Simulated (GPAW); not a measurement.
# Geometry or basis: what sets the conductance of an In chain with one Li atom in line

How well does an In chain with one Li atom in line conduct once its atoms have relaxed, and how much do cheaper levels lose?

Program: GPAW 26.7.0. Level of theory: GPAW LCAO, PAW setups; relaxation of the junction within the symmetry of its start, lead ends held, in the first sound run; inputs show where later runs differ. Results are calculated unless marked as measured.

## 1. Set-up

The cell holds 13 atoms: 12 In and 1 Li. Cell: a = 9.000 Å, b = 9.000 Å, c = 38.206 Å, α = 90.0°, β = 90.0°, γ = 90.0°. Regions: left lead, 6 atoms (6 In); channel, 1 atom (1 Li); right lead, 6 atoms (6 In). Vacuum lies along a and b. The structure is stacked along c, and the current runs across the ab planes.

As a file:

```cif
data_structure
_symmetry_space_group_name_H-M 'P 1'
_symmetry_Int_Tables_number 1
_cell_length_a 9.0000
_cell_length_b 9.0000
_cell_length_c 38.2060
_cell_angle_alpha 90.000
_cell_angle_beta 90.000
_cell_angle_gamma 90.000
_cell_volume 3094.69
loop_
_atom_site_label
_atom_site_type_symbol
_atom_site_fract_x
_atom_site_fract_y
_atom_site_fract_z
_atom_site_occupancy
In1 In 0.50000 0.50000 0.03861 1
In2 In 0.50000 0.50000 0.11582 1
In3 In 0.50000 0.50000 0.19303 1
In4 In 0.50000 0.50000 0.27025 1
In5 In 0.50000 0.50000 0.34746 1
In6 In 0.50000 0.50000 0.42467 1
Li7 Li 0.50000 0.50000 0.50000 1
In8 In 0.50000 0.50000 0.57533 1
In9 In 0.50000 0.50000 0.65254 1
In10 In 0.50000 0.50000 0.72975 1
In11 In 0.50000 0.50000 0.80697 1
In12 In 0.50000 0.50000 0.88418 1
In13 In 0.50000 0.50000 0.96139 1
```

## 2. Relaxation

Transmission follows bond lengths closely, so the atoms between the held lead ends are relaxed first, within whatever symmetry the start has.

File run.py:

```python
import json
from ase import Atoms
from ase.constraints import FixAtoms
from ase.optimize import BFGS
from gpaw import GPAW, FermiDirac

device = Atoms(
    ['In', 'In', 'In', 'In', 'In', 'In', 'Li', 'In', 'In', 'In', 'In', 'In', 'In'],
    positions=[
        [4.50000, 4.50000, 1.47500],
        [4.50000, 4.50000, 4.42500],
        [4.50000, 4.50000, 7.37500],
        [4.50000, 4.50000, 10.32500],
        [4.50000, 4.50000, 13.27500],
        [4.50000, 4.50000, 16.22500],
        [4.50000, 4.50000, 19.10300],
        [4.50000, 4.50000, 21.98100],
        [4.50000, 4.50000, 24.93100],
        [4.50000, 4.50000, 27.88100],
        [4.50000, 4.50000, 30.83100],
        [4.50000, 4.50000, 33.78100],
        [4.50000, 4.50000, 36.73100]],
    cell=[[9.0, 0.0, 0.0], [0.0, 9.0, 0.0], [0.0, 0.0, 38.206]],
    pbc=True)

device.set_constraint(FixAtoms([0, 1, 2, 3, 4, 8, 9, 10, 11, 12]))
device.calc = GPAW(mode='lcao', basis='dzp', xc='PBE', h=0.18,
                   kpts={'size': (1, 1, 2), 'gamma': True},
                   symmetry={'tolerance': 1e-3, 'extra_ids': [1, 1, 1, 1, 1, 0, 0, 0, 1, 1, 1, 1, 1]},
                   occupations=FermiDirac(0.1), maxiter=250,
                   mixer=dict(beta=0.1, nmaxold=8, weight=100.0),
                   convergence=dict(density=0.0001), txt='relax.txt')
path = []
opt = BFGS(device, maxstep=0.15)
opt.attach(lambda: path.append((device.get_potential_energy(), device.positions.tolist(), device.get_forces().tolist())))
relaxed = bool(opt.run(fmax=0.05, steps=50))
json.dump(dict(relaxed=relaxed, path=path, positions=device.positions.tolist(), moments=device.get_magnetic_moments().tolist(),
               forces=device.get_forces(apply_constraint=False).tolist()), open('result.json', 'w'))
```

Run with:

```
> OMP_NUM_THREADS=1 OPENBLAS_NUM_THREADS=1 python run.py
```

The log of the run:

```text
Step          Energy          fmax
BFGS:    0      -16.054858        0.204636
BFGS:    1      -16.056032        0.219547
BFGS:    2      -16.066101        0.014290
```

The job ended after 2.6 min (1 thread of Arm Neoverse V1, shared host; peak memory 1.7 GiB).

Relaxation path:

| step | energy less that of the first step (eV) | largest force (eV/Å) |
| --- | --- | --- |
| 1 | 0.0000 | 0.2046 |
| 2 | -0.0012 | 0.2195 |
| 3 | -0.0124 | 0.0143 |

The atoms that moved most (Å):

| atom | dx | dy | dz | length |
| --- | --- | --- | --- | --- |
| In6 | 0.000 | 0.000 | -0.046 | 0.046 |
| In8 | 0.000 | 0.000 | 0.046 | 0.046 |

The relaxation lowered the energy of the cell by 0.0124 eV (energies extrapolated to zero smearing; the optimiser's log prints free energies). The largest force left on a free atom is 0.014 eV/Å.

## 3. GPAW, dzp

The script solves lead and junction separately, takes H and S in the orbital basis, and joins semi-infinite leads through their self-energies; the dzp basis is the working standard.

This step: GPAW LCAO, PAW setups; Landauer transmission from Green's functions with principal layers (ASE), zero bias (GPAW 26.7.0).

File run.py:

```python
import json
import numpy as np
from ase import Atoms
from ase.transport.calculators import TransportCalculator
from gpaw import GPAW, FermiDirac
from gpaw.lcao.tools import get_lcao_hamiltonian
from scipy.linalg import eigh

# The junction with lead layers at both ends, along the third cell vector
device = Atoms(
    ['In', 'In', 'In', 'In', 'In', 'In', 'Li', 'In', 'In', 'In', 'In', 'In', 'In'],
    positions=[
        [4.50000, 4.50000, 1.47500],
        [4.50000, 4.50000, 4.42500],
        [4.50000, 4.50000, 7.37500],
        [4.50000, 4.50000, 10.32500],
        [4.50000, 4.50000, 13.27500],
        [4.50000, 4.50000, 16.17903],
        [4.50000, 4.50000, 19.10300],
        [4.50000, 4.50000, 22.02697],
        [4.50000, 4.50000, 24.93100],
        [4.50000, 4.50000, 27.88100],
        [4.50000, 4.50000, 30.83100],
        [4.50000, 4.50000, 33.78100],
        [4.50000, 4.50000, 36.73100]],
    cell=[[9.0, 0.0, 0.0], [0.0, 9.0, 0.0], [0.0, 0.0, 38.206]],
    pbc=True)

# One principal layer of the lead: the first 3 atoms of the device
lead = Atoms(
    ['In', 'In', 'In'],
    positions=[
        [4.50000, 4.50000, 1.47500],
        [4.50000, 4.50000, 4.42500],
        [4.50000, 4.50000, 7.37500]],
    cell=[[9.0, 0.0, 0.0], [0.0, 9.0, 0.0], [0.0, 0.0, 8.85]],
    pbc=True)

settings = dict(mode='lcao', basis='dzp', xc='PBE', h=0.2,
                occupations=FermiDirac(0.1), maxiter=250,
                mixer=dict(beta=0.1, nmaxold=8, weight=100.0),
                convergence=dict(density=0.0001))
energies = np.arange(-2, 2 + 1e-9, 0.025)
eta = 0.0001
n1, n2 = 1, 1
# k and -k transmit alike, so half of the mesh across the current serves
mesh = [(i, j) for i in range(n1) for j in range(n2) if (i, j) <= (-i % n1, -j % n2)]
weights = np.array([1 if (i, j) == (-i % n1, -j % n2) else 2 for i, j in mesh]) / (n1 * n2)

# [... helper functions left out ...]
fermi_lead = ground_state(lead, (1, 1, 13), 'lead.txt')
fermi_device = ground_state(device, (1, 1, 2), 'device.txt')
# [... loop over the mesh left out, but for ...]
        # Shift the lead onto the potential of the device's first layer
        shift = ((H[:, 0, 0] - H0[:, 0, 0]) / S0[0, 0]).real.mean()
# [...]
kT = 8.617333e-5 * 300
bias = [0.1, 0.2, 0.5, 1.0, 1.5, 2.0]
# [... integrals and printing left out ...]
```

The log of the run:

```text
basis functions: device 281, principal layer 69
Fermi level: lead -2.2014 eV, device -2.1675 eV; lead shifted by -0.0201 eV
largest coupling past the next layer 1.88e-06 eV, largest misfit of the first layer 0.016 eV
  E-E_F (eV)   T (one spin)  channels
    -2.000    6.7244e-04    1.0000
    -1.975    4.3004e-09    0.0000
    -1.950    8.9298e-10    0.0000
    -1.925    3.9757e-10    0.0000
    -1.900    2.3252e-10    0.0000
    -1.875    1.5824e-10    0.0000
    -1.850    1.1915e-10    0.0000
    -1.825    9.6696e-11    0.0000
    -1.800    8.3303e-11    0.0000
    -1.775    7.5448e-11    0.0000
    -1.750    7.1385e-11    0.0000
    -1.725    7.0256e-11    0.0000
    -1.700    7.1722e-11    0.0000
    -1.675    7.5815e-11    0.0000
    -1.650    8.2908e-11    0.0000
    -1.625    9.3785e-11    0.0000
[...]
1.825    7.2963e-01    3.0000
     1.850    7.4167e-01    3.0000
     1.875    7.4661e-01    3.0000
     1.900    7.5296e-01    3.0000
     1.925    7.5956e-01    3.0000
     1.950    7.6628e-01    3.0000
     1.975    7.7311e-01    3.0000
     2.000    7.8003e-01    3.0000
conductance at 300 K: 0.53483 G0 a cell; thermopower -5.519 uV/K
current from the zero-bias T(E) at 0.1 V: 4.1045 uA
current from the zero-bias T(E) at 0.2 V: 7.9562 uA
current from the zero-bias T(E) at 0.5 V: 16.847 uA
current from the zero-bias T(E) at 1.0 V: 28.68 uA
current from the zero-bias T(E) at 1.5 V: 40.352 uA
current from the zero-bias T(E) at 2.0 V: 52.974 uA
```

Wall time 78 s (1 thread); peak memory 1.3 GiB.

This step gave:

```
conductance                                             : 0.5348 G₀
largest coupling past the next principal layer          : 1.88e-6 eV
largest misfit of the first principal layer             : 0.01603 eV
shift that aligns the lead                              : -0.02005 eV
basis functions of the junction                         : 281
basis functions of a principal layer                    : 69
transmission at the Fermi level (one spin)              : 0.5467
open channels of the lead at the Fermi level (one spin) : 3
```

One spin. Table of transmission, zone mean by energy, zero at the Fermi level:

| energy (eV) | transmission, zone mean |
| --- | --- |
| -2.000 | 6.7e-4 |
| -1.900 | 2.3e-10 |
| -1.800 | 8.3e-11 |
| -1.700 | 7.2e-11 |
| -1.600 | 1.1e-10 |
| -1.500 | 3.0e-10 |
| -1.400 | 2.2e-9 |
| -1.300 | 1.2e-6 |
| -1.250 | 0.291 |
| -1.200 | 0.257 |
| -1.100 | 0.210 |
| -1.000 | 0.187 |
| -0.900 | 0.177 |
| -0.800 | 0.172 |
| -0.700 | 0.171 |
| -0.600 | 0.173 |
| -0.500 | 0.176 |
| -0.400 | 0.181 |
| -0.300 | 0.186 |
| -0.200 | 0.192 |
| -0.100 | 0.435 |
| 0.000 | 0.547 |
| 0.025 | 0.548 |
| 0.100 | 0.535 |
| 0.200 | 0.487 |
| 0.300 | 0.440 |
| 0.400 | 0.415 |
| 0.500 | 0.413 |
| 0.600 | 0.424 |
| 0.700 | 0.440 |
| 0.800 | 0.459 |
| 0.900 | 0.479 |
| 1.000 | 0.500 |
| 1.100 | 0.523 |
| 1.200 | 0.549 |
| 1.300 | 0.579 |
| 1.400 | 0.610 |
| 1.500 | 0.641 |
| 1.600 | 0.671 |
| 1.700 | 0.699 |
| 1.800 | 0.725 |
| 1.900 | 0.753 |
| 2.000 | 0.780 |

Crossings of the lead's bands, unfolded to its shortest repeat. The open channels, zone mean by energy, zero at the Fermi level:

energy (eV), open channels, zone mean and a bar:
```
   -2.000       1.00 ##########
   -1.900       0.00 
   -1.800       0.00 
   -1.700       0.00 
   -1.600       0.00 
   -1.500       0.00 
   -1.400       0.00 
   -1.300       0.00 
   -1.200       1.00 ##########
   -1.100       1.00 ##########
   -1.000       1.00 ##########
   -0.900       1.00 ##########
   -0.800       1.00 ##########
   -0.700       1.00 ##########
   -0.600       1.00 ##########
   -0.500       1.00 ##########
   -0.400       1.00 ##########
   -0.300       1.00 ##########
   -0.200       1.00 ##########
   -0.100       3.00 ##############################
    0.000       3.00 ##############################
    0.100       3.00 ##############################
    0.200       3.00 ##############################
    0.300       3.00 ##############################
    0.400       3.00 ##############################
    0.500       3.00 ##############################
    0.600       3.00 ##############################
    0.700       3.00 ##############################
    0.800       3.00 ##############################
    0.900       3.00 ##############################
    1.000       3.00 ##############################
    1.100       3.00 ##############################
    1.200       3.00 ##############################
    1.300       3.00 ##############################
    1.400       3.00 ##############################
    1.500       3.00 ##############################
    1.600       3.00 ##############################
    1.700       3.00 ##############################
    1.800       3.00 ##############################
    1.900       3.00 ##############################
    2.000       3.00 ##############################
```

Not self-consistent under bias; the bias window is split evenly. The current through one cell, from the zero-bias transmission by bias:

| bias (V) | current through one cell, from the zero-bias transmission (μA) |
| --- | --- |
| 0.100 | 4.10 |
| 0.200 | 7.96 |
| 0.500 | 16.8 |
| 1.000 | 28.7 |
| 1.500 | 40.4 |
| 2.000 | 53.0 |

The transmission of the three most open eigenchannels by energy, zero at the Fermi level:

| energy (eV) | channel 1 | channel 2 = channel 3 |
| --- | --- | --- |
| -2.000 | 6.7e-4 | 0 |
| -1.900 | 2.3e-10 | 0 |
| -1.800 | 8.3e-11 | 0 |
| -1.700 | 7.2e-11 | 0 |
| -1.600 | 1.1e-10 | 0 |
| -1.500 | 3.0e-10 | 0 |
| -1.400 | 2.2e-9 | 0 |
| -1.300 | 1.2e-6 | 0 |
| -1.200 | 0.257 | 0 |
| -1.100 | 0.210 | 0 |
| -1.000 | 0.187 | 0 |
| -0.900 | 0.177 | 0 |
| -0.800 | 0.172 | 0 |
| -0.700 | 0.171 | 0 |
| -0.600 | 0.173 | 0 |
| -0.500 | 0.176 | 0 |
| -0.400 | 0.181 | 0 |
| -0.300 | 0.186 | 0 |
| -0.200 | 0.192 | 1.4e-8 |
| -0.100 | 0.199 | 0.118 |
| 0.000 | 0.206 | 0.170 |
| 0.100 | 0.214 | 0.161 |
| 0.200 | 0.222 | 0.132 |
| 0.300 | 0.231 | 0.105 |
| 0.400 | 0.240 | 0.0875 |
| 0.500 | 0.251 | 0.0811 |
| 0.600 | 0.262 | 0.0806 |
| 0.700 | 0.275 | 0.0826 |
| 0.800 | 0.289 | 0.0850 |
| 0.900 | 0.305 | 0.0870 |
| 1.000 | 0.322 | 0.0888 |
| 1.100 | 0.341 | 0.0910 |
| 1.200 | 0.362 | 0.0938 |
| 1.300 | 0.384 | 0.0973 |
| 1.400 | 0.408 | 0.101 |
| 1.500 | 0.434 | 0.104 |
| 1.600 | 0.460 | 0.105 |
| 1.700 | 0.489 | 0.105 |
| 1.800 | 0.518 | 0.103 |
| 1.900 | 0.548 | 0.102 |
| 2.000 | 0.579 | 0.101 |

Couplings past the next layer reach 1.9e-6 eV, small enough to drop; the matrix elements of the cell's first layer differ from the bulk lead's by up to 0.016 eV. That layer keeps its own values in the calculation, and only beyond it is the lead taken as perfect. The Fermi levels of lead and junction count from different zeros of potential, one for each periodic cell; with both set to zero, the small remaining shift is what aligns them. By hand: G = 0.5348 × 77.48 μS = 41.4 μS, a resistance of 24.1 kΩ; at 0.1 V a linear junction would pass 4.14 μA, and the integral over the bias window gives 4.10 μA.

## 4. Single-zeta polarised basis

The second zeta is dropped, the polarisation orbitals stay.

run.py: that of step 3 with these lines changed.

```diff
@@ -38,3 +38,3 @@
 
-settings = dict(mode='lcao', basis='dzp', xc='PBE', h=0.2,
+settings = dict(mode='lcao', basis='szp(dzp)', xc='PBE', h=0.2,
                 occupations=FermiDirac(0.1), maxiter=250,
```

The log of the run:

```text
basis functions: device 172, principal layer 42
Fermi level: lead -2.3506 eV, device -2.2974 eV; lead shifted by -0.0202 eV
largest coupling past the next layer 1.86e-06 eV, largest misfit of the first layer 0.015 eV
  E-E_F (eV)   T (one spin)  channels
    -2.000    6.9159e-11    0.0000
    -1.975    4.9461e-11    0.0000
    -1.950    3.8022e-11    0.0000
    -1.925    3.0928e-11    0.0000
    -1.900    2.6353e-11    0.0000
    -1.875    2.3359e-11    0.0000
    -1.850    2.1435e-11    0.0000
    -1.825    2.0293e-11    0.0000
    -1.800    1.9770e-11    0.0000
    -1.775    1.9783e-11    0.0000
    -1.750    2.0307e-11    0.0000
    -1.725    2.1365e-11    0.0000
    -1.700    2.3029e-11    0.0000
    -1.675    2.5427e-11    0.0000
    -1.650    2.8767e-11    0.0000
    -1.625    3.3365e-11    0.0000
[...]
1.825    6.7509e-01    3.0000
     1.850    6.8511e-01    3.0000
     1.875    6.9070e-01    3.0000
     1.900    6.9693e-01    3.0000
     1.925    7.0331e-01    3.0000
     1.950    7.0979e-01    3.0000
     1.975    7.1634e-01    3.0000
     2.000    7.2297e-01    3.0000
conductance at 300 K: 0.52815 G0 a cell; thermopower -4.651 uV/K
current from the zero-bias T(E) at 0.1 V: 4.0488 uA
current from the zero-bias T(E) at 0.2 V: 7.8211 uA
current from the zero-bias T(E) at 0.5 V: 16.359 uA
current from the zero-bias T(E) at 1.0 V: 27.608 uA
current from the zero-bias T(E) at 1.5 V: 38.744 uA
current from the zero-bias T(E) at 2.0 V: 50.836 uA
```

Elapsed: 59 s, on 1 thread; peak memory 1.2 GiB.

This step gave:

* conductance: 0.5281 G₀
* largest coupling past the next principal layer: 1.86e-6 eV
* largest misfit of the first principal layer: 0.01464 eV
* shift that aligns the lead: -0.02020 eV
* basis functions of the junction: 172
* basis functions of a principal layer: 42
* transmission at the Fermi level (one spin): 0.5410

One spin. Table of transmission, zone mean by energy, zero at the Fermi level:

energy (eV), transmission, zone mean and a bar:
```
   -2.000      0.000 
   -1.900      0.000 
   -1.800      0.000 
   -1.700      0.000 
   -1.600      0.000 
   -1.500      0.000 
   -1.400      0.000 
   -1.300      0.000 
   -1.200      0.260 ###########
   -1.100      0.219 #########
   -1.000      0.193 ########
   -0.900      0.179 #######
   -0.800      0.173 #######
   -0.700      0.170 #######
   -0.600      0.171 #######
   -0.500      0.173 #######
   -0.400      0.176 #######
   -0.300      0.181 #######
   -0.200      0.186 ########
   -0.100      0.426 ##################
    0.000      0.541 ######################
    0.100      0.518 #####################
    0.200      0.464 ###################
    0.300      0.416 #################
    0.400      0.392 ################
    0.500      0.389 ################
    0.600      0.398 #################
    0.700      0.414 #################
    0.800      0.431 ##################
    0.900      0.449 ###################
    1.000      0.468 ###################
    1.100      0.489 ####################
    1.200      0.513 #####################
    1.300      0.539 ######################
    1.400      0.566 #######################
    1.500      0.593 #########################
    1.600      0.620 ##########################
    1.700      0.646 ###########################
    1.800      0.670 ############################
    1.900      0.697 #############################
    2.000      0.723 ##############################
```

Crossings of the lead's bands, unfolded to its shortest repeat. Table of open channels, zone mean by energy, zero at the Fermi level:

energy (eV), open channels, zone mean and a bar:
```
   -1.300       0.00 
   -1.200       1.00 ##########
   -1.100       1.00 ##########
   -1.000       1.00 ##########
   -0.900       1.00 ##########
   -0.800       1.00 ##########
   -0.700       1.00 ##########
   -0.600       1.00 ##########
   -0.500       1.00 ##########
   -0.400       1.00 ##########
   -0.300       1.00 ##########
   -0.200       1.00 ##########
   -0.100       3.00 ##############################
    0.000       3.00 ##############################
    0.100       3.00 ##############################
    0.200       3.00 ##############################
    0.300       3.00 ##############################
    0.400       3.00 ##############################
    0.500       3.00 ##############################
    0.600       3.00 ##############################
    0.700       3.00 ##############################
    0.800       3.00 ##############################
    0.900       3.00 ##############################
    1.000       3.00 ##############################
    1.100       3.00 ##############################
    1.200       3.00 ##############################
    1.300       3.00 ##############################
    1.400       3.00 ##############################
    1.500       3.00 ##############################
    1.600       3.00 ##############################
    1.700       3.00 ##############################
    1.800       3.00 ##############################
    1.900       3.00 ##############################
    2.000       3.00 ##############################
```

Not self-consistent under bias; the bias window is split evenly. Current through one cell, from the zero-bias transmission against bias:

| bias (V) | current through one cell, from the zero-bias transmission (μA) |
| --- | --- |
| 0.100 | 4.05 |
| 0.200 | 7.82 |
| 0.500 | 16.4 |
| 1.000 | 27.6 |
| 1.500 | 38.7 |
| 2.000 | 50.8 |

The transmission of the three most open eigenchannels by energy, zero at the Fermi level:

| energy (eV) | channel 1 | channel 2 = channel 3 |
| --- | --- | --- |
| -1.400 | 5.7e-10 | 0 |
| -1.200 | 0.260 | 0 |
| -1.000 | 0.193 | 0 |
| -0.800 | 0.173 | 0 |
| -0.600 | 0.171 | 0 |
| -0.400 | 0.176 | 0 |
| -0.200 | 0.186 | 2.3e-9 |
| 0.000 | 0.199 | 0.171 |
| 0.200 | 0.215 | 0.124 |
| 0.400 | 0.235 | 0.0786 |
| 0.600 | 0.258 | 0.0702 |
| 0.800 | 0.286 | 0.0722 |
| 1.000 | 0.320 | 0.0740 |
| 1.200 | 0.360 | 0.0766 |
| 1.400 | 0.405 | 0.0803 |
| 1.600 | 0.456 | 0.0820 |
| 1.800 | 0.511 | 0.0800 |
| 2.000 | 0.568 | 0.0776 |

The conductance, 0.528 G₀, lies 1.3 % below that of the dzp run.

(Continued in part 2 of 2.)

[Logs are printed without paths, hosts, clocks, repeated set-up lines and the standing remarks that a program may print on its own settings, such as how far it seeks lower states.]

[Hosts, paths, dates, database ids (printed as entryN), source tags and the programs' standing remarks are cut or masked in the printed files.]
